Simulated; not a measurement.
# A defect in a wire: zigzag graphene nanoribbon (N = 4, H edges), Al in place of one edge or surface C, part 2 of 2

Wanted: the relaxed defect and the transmission past it, beside the channels of the perfect wire.

DFT PBE, plane waves, PAW; relaxation of a wire's period (the session's first sound run).

So far, conductance of the lead as this run defines it (G₀): step 3 (the perfect wire) 1.1e-4.

## 5. Transmission

This step: DFT PBE, plane waves, PAW; transmission of a junction in a wire.

The cell is now read as a scatterer between two semi-infinite leads, named by two sites one period apart. The scattering states in its self-consistent potential are matched to the leads' states at each energy. One point across is taken, as for a wire in vacuum.

Input file input.yaml:

```yaml
crystal:
  lattice:
    - [16.24, 0.0, 0.0]
    - [0.0, 7.0, 0.0]
    - [0.0, 0.0, 22.166834406]
  atoms:
    - { symbol: H, position: [0.214197928, 0.5, -1.0e-10] }
    - { symbol: C, position: [0.281445845, 0.5, -1.0e-10], spin: 0.16 }
    - { symbol: C, position: [0.45579989, 0.5, -1.0e-10] }
    - { symbol: C, position: [0.544200086, 0.5, -1.0e-10] }
    - { symbol: C, position: [0.718554163, 0.5, -1.0e-10], spin: -0.16 }
    - { symbol: H, position: [0.78580209, 0.5, -1.0e-10] }
    - { symbol: C, position: [0.323388449, 0.5, 0.0555555559], spin: -0.07 }
    - { symbol: C, position: [0.412357164, 0.5, 0.0555555559], spin: 0.08 }
[... 78 atom lines left out ...]
    - { symbol: C, position: [0.323388449, 0.5, 0.9444444444], spin: -0.07 }
    - { symbol: C, position: [0.412357164, 0.5, 0.9444444444], spin: 0.08 }
    - { symbol: C, position: [0.587642825, 0.5, 0.9444444444], spin: -0.08 }
    - { symbol: C, position: [0.676611558, 0.5, 0.9444444444], spin: 0.07 }
magnetization:
  spin_polarized: true
kpoints:
  mp_grid: { grid: [1, 1, 4] }
scf:
  occupations: { method: fermi_dirac, width: 0.05 }
hamiltonian:
  xc: pbe
output:
  transmission:
    e_range: [-1.26, 1.26]
    de: 0.035
    kmesh: [1, 1]
    reduced_basis: true
    leads: [[81, 1]]
  dos: { projected: true, e_range: [-4, 3] }
  write_potential: true
  write_density: true
  volumetric_format: npy
  elf: true
basis:
  ecutwfc: "350 eV"
```

Started as:

```sh
> dft run input.yaml --threads 8 --pin off --max-ram 16384MiB --backend cpu --events-out ev --progress --plain --runs-dir out
```

Wall time 67 min (8 threads of Arm Neoverse V2, shared host); peak memory 12 GiB; 8.1 h of CPU time.

This step gave:

```yaml
energy_at_zero_smearing: -18632.0822 eV
total_moment: -1.004 μB
absolute_moment: 5.352 μB
transmission_at_the_energy_nearest_the_fermi_level_spin_up: 0
transmission_at_the_energy_nearest_the_fermi_level_spin_down: 0
step_of_the_lead_s_hamiltonian: 26.4 meV
slowest_decay_in_the_lead_at_the_energy_nearest_the_fermi_level: 0.0683 Å⁻¹
conductance_of_the_junction: 8.19e-5 G₀
```

Table of transmission by energy, zero at the Fermi level:

```
energy (eV)  spin up  spin down
      -1.26    0.847      0.797
      -1.19    0.865      0.811
      -1.08    0.886      0.826
      -1.01    0.898      0.833
      -0.91    0.913      0.840
      -0.84    0.923      0.844
      -0.73    0.937      0.847
      -0.67    0.946      0.848
      -0.56    0.962      0.849
      -0.49    0.974      0.848
      -0.39    0.999       1.73
      -0.32     1.05       1.79
      -0.21        0          0
      -0.14        0          0
      -0.04        0          0
       0.00        0          0
       0.04        0          0
       0.14        0          0
       0.21        0          0
       0.28    0.988       1.06
       0.32    0.945      0.989
       0.39    0.795      0.963
       0.49    0.684      0.918
       0.56    0.617      0.883
       0.67    0.508      0.816
       0.73    0.425      0.756
       0.84    0.283      0.630
       0.91    0.183      0.514
       1.01   0.0524      0.291
       1.08  0.00514      0.133
       1.19   0.0325     7.8e-4
       1.26    0.116     0.0435
```

Open channels of the lead against energy, zero at the Fermi level:

```csv
energy (eV),spin up,spin down
-1.26,1,1
-1.19,1,1
-1.12,1,1
-1.05,1,1
-0.98,1,1
-0.91,1,1
-0.84,1,1
-0.77,1,1
-0.70,1,1
-0.63,1,1
-0.59,1,1
-0.53,1,1
-0.46,1,1
-0.39,2,2
-0.32,2,2
-0.24,0,0
-0.17,0,0
-0.10,0,0
-0.04,0,0
0.00,0,0
0.04,0,0
0.10,0,0
0.17,0,0
0.24,0,0
0.32,1,1
0.39,1,1
0.46,1,1
0.53,1,1
0.59,1,1
0.63,1,1
0.70,1,1
0.77,1,1
0.84,1,1
0.91,1,1
0.98,1,1
1.05,1,1
1.12,1,1
1.19,1,1
1.26,1,1
```

Projected DOS an atom over height of the atomic layer and energy from the Fermi level.  broadened by a Gaussian of 0.15 eV, since few k-points sample the long cell.

Ten even steps from '0' (0.007 states/eV) to '9' (0.430 states/eV), each cell a mean:
```
001001010100100000
101101111101101101
000000010001000000
010100111001010010
020211121112020212
020101010101020202
010101010101010202
130212111212031313
010100010001010111
000000000000000000
100100101001001000
001000201000100000
112122836221311121
223243949342323232
433253628352334242
524262627362425252
524353525353425353
535453536354535353
546354767453645364
646353757353646474
757464777464757574
746365868563547453
```
Columns: height of the atomic layer (Å) from 1.23 to 22.2; rows upwards: energy from the Fermi level (eV) from -3.98 to 1.47.

Spin density in the ca plane at fractional y = 0.518, with atoms of H and C within 0.2 Å of it.

Values in units of 1e-2 e/Å³, 13 rows by 16 columns, each cell a mean:
```
 0.0  0.0  0.0  0.0  0.0  0.0  0.0  0.0  0.0  0.0  0.0  0.0  0.0  0.0  0.0  0.0
 0.0  0.0  0.0  0.0  0.0  0.0  0.0  0.0  0.0  0.0  0.0  0.0  0.0  0.0  0.0  0.0
 0.1  0.4  0.1  0.3  0.2  0.1  0.4  0.0  0.3  0.1  0.1  0.4  0.0  0.4  0.1  0.2
 0.4 -3.7  0.4 -2.0 -0.9  0.2 -3.1  0.5 -3.2 -0.5 -0.4 -3.4  0.5 -3.8  0.1 -1.1
 0.8  0.0  0.8  0.2  0.4  0.7  0.0  0.8  0.0  0.5  0.5  0.0  0.8  0.0  0.6  0.3
-1.1  0.5 -0.7  0.3  0.0 -0.6  0.5 -0.9  0.5 -0.5 -0.5  0.5 -1.1  0.5 -0.7 -0.1
 0.0 -0.1  0.0 -0.1 -0.2  0.0 -0.2  0.0 -0.1  0.0  0.0 -0.2  0.0 -0.2  0.0 -0.1
 0.8 -0.3  1.4 -0.2  0.2  1.7 -0.4  0.7 -0.2  0.4  0.4 -0.3  0.8 -0.3  0.6  0.1
-0.5  0.0 -0.5 -0.1  0.1  0.1  0.1 -0.6  0.0 -0.4 -0.4  0.1 -1.0  0.3 -0.8 -0.3
-0.1  0.6 -0.1 -0.1 -0.1  0.2  0.9 -0.1  1.3  0.4  0.4  2.5 -0.2  3.4  0.1  1.1
 0.0 -0.1  0.0  0.0  0.0  0.0  0.0  0.0 -0.1  0.0 -0.1 -0.2  0.0 -0.3 -0.1 -0.2
 0.0  0.0  0.0  0.0  0.0  0.0  0.0  0.0  0.0  0.0  0.0  0.0  0.0  0.0  0.0  0.0
 0.0  0.0  0.0  0.0  0.0  0.0  0.0  0.0  0.0  0.0  0.0  0.0  0.0  0.0  0.0  0.0
```
Columns run along c (16.0 Å, from fractional 0.28 to 1.00 of the cell), rows up along a (16.2 Å). Atoms in or near the plane, at fractional coordinates: H at (0.00, 0.21), C at (0.00, 0.28), C at (0.00, 0.46), C at (0.00, 0.54), C at (0.00, 0.72), H at (0.00, 0.79), H at (0.33, 0.21), C at (0.33, 0.28), C at (0.33, 0.45), C at (0.33, 0.54), C at (0.33, 0.72), H at (0.33, 0.78), C at (0.39, 0.41), C at (0.39, 0.59) and more.

Electrostatic potential energy in the ca plane at fractional y = 0.518, with atoms of H and C within 0.2 Å of it. With pseudopotentials it is smooth inside the atoms' cores, unlike the true potential.

Ten even steps from '0' (-69 eV) to '9' (3 eV), each cell a mean:
```
99999999999999999999999999999999999999999999
99999999999999999999999999999999999999999999
99999999999999999999999999999999999999999999
99999999999999999999999999999999999999999999
99977999987899998799999779999868999986899997
99856899975699996489998558999856999974799986
77501677730277862048785006777402777720377761
02666610465650156563026556203656510565740166
46899855799974579986458998647899855799975689
03788720488851168884027887204888611588840278
46511654630264463145455115546402655630464561
99744799863589984368997447998635899853689974
88622788841389985368996226888513788731488872
24533632552463465367566436314534622543552363
24899732689862379997568998425899733689852479
25899843689974689999999998425899733799863479
14534631453552489999999877414534522543541364
88622788831389999899999878998513788731488872
99855999975899999899999999999846999974899996
99988999998999999999999999999989999998999998
99999999999999999999999999999999999999999999
99999999999999999999999999999999999999999999
99999999999999999999999999999999999999999999
99999999999999999999999999999999999999999999
```
Columns run along c (16.0 Å, from fractional 0.17 to 0.89 of the cell; values clipped at the 3rd and 97th percentile), rows up along a (16.2 Å). Atoms in or near the plane, at fractional coordinates: H at (0.22, 0.21), C at (0.22, 0.28), C at (0.22, 0.46), C at (0.22, 0.54), C at (0.22, 0.72), H at (0.22, 0.79), C at (0.28, 0.32), C at (0.28, 0.41), C at (0.28, 0.59), C at (0.28, 0.68), H at (0.33, 0.21), C at (0.33, 0.28), C at (0.33, 0.45), C at (0.33, 0.54) and more.

ELF in the ca plane at fractional y = 0.518, with atoms of H and C within 0.2 Å of it. It is the smooth field of the valence electrons, not physical close to the nuclei.

Ten even steps from '0' (0.00 × 1e-1) to '9' (9.97 × 1e-1), each cell a mean:
```
00000000000000000000000000000000000000000000
00000000000000000000000000000000000000000000
21000022000012200001210000121000022000002200
87100588610168850016883003787200488610068850
99402999930499981059997106999501899930399992
98402799730389971048996115998401799830279972
26646733664663475476247557525645743664673376
57625855752675684277468337747724865762585585
13677411478731147762125776213677511367741147
36534644653564464365346436435634643653564465
37756843874773486587258558637856843774784487
66312566521366652146664224666412566631256652
46424644642464563255455324666423554642464464
48736855873784685487468558747866864873685586
24656522465642256564236556424666532465652256
24656522465642256563136676301466411465652256
48736855863784685487478468732556766873685586
46534654643564564365456468732454666653464464
99402899830399971069995113311111267520289982
99401899820399971069994001343100046410289982
75100377400047620026630002676200001100047730
10000001000000000000000002565200000000000000
00000000000000000000000000121000000000000000
00000000000000000000000000000000000000000000
```
Columns run along c (16.0 Å, from fractional 0.00 to 0.72 of the cell), rows up along a (16.2 Å). Atoms in or near the plane, at fractional coordinates: C at (0.06, 0.32), C at (0.06, 0.41), C at (0.06, 0.59), C at (0.06, 0.68), H at (0.11, 0.21), C at (0.11, 0.28), C at (0.11, 0.46), C at (0.11, 0.54), C at (0.11, 0.72), H at (0.11, 0.79), C at (0.17, 0.32), C at (0.17, 0.41), C at (0.17, 0.59), C at (0.17, 0.68) and more.

The conductance is 8.2e-5 G₀, with 0 spin-up and 0 spin-down channels open in the lead. The lead's Hamiltonian steps by 26.4 meV, which the program calls too much for a lead. The largest term of the program's error estimate is 183 %, from the steps of its leads' Hamiltonians or their offsets.

## 6. Outcome

| Quantity | Value |
| --- | --- |
| conductance of the perfect wire | 1.1e-4 G₀ |
| conductance, Al in place of one edge or surface C | 8.2e-5 G₀ (one error term of 183 %, so a rough value at best) |

In words: Summed over the computed window, 67 % of the lead's open channels pass the defect; the conductance at 300 K is 8.2e-5 G₀. Transport is coherent and elastic here: the atoms are frozen, so scattering by vibrations plays no part. With Al in place of one edge or surface C several atoms of the wire itself moved far in the relaxation, so the changed stretch between the held leads may scatter as well as the defect. The free region is short: held atoms still bear up to 2.0 eV/Å after a relaxation. No search over magnetic orders was made; another may lie lower. In 1 run the program finds the step of the lead's Hamiltonian too large, so longer leads may change the transmission. One term of the program's error estimate for a conductance, of a junction or of the perfect wire, reaches 183 % in this session. A cutoff under the files' recommended one was taken to save time; its effect on T(E) was not tested here.

[Logs are printed without paths, hosts, clocks, repeated set-up lines and the standing remarks that a program may print on its own settings, such as how far it seeks lower states.]

[Hosts, paths, dates, database ids (printed as entryN), source tags and the programs' standing remarks are cut or masked in the printed files.]
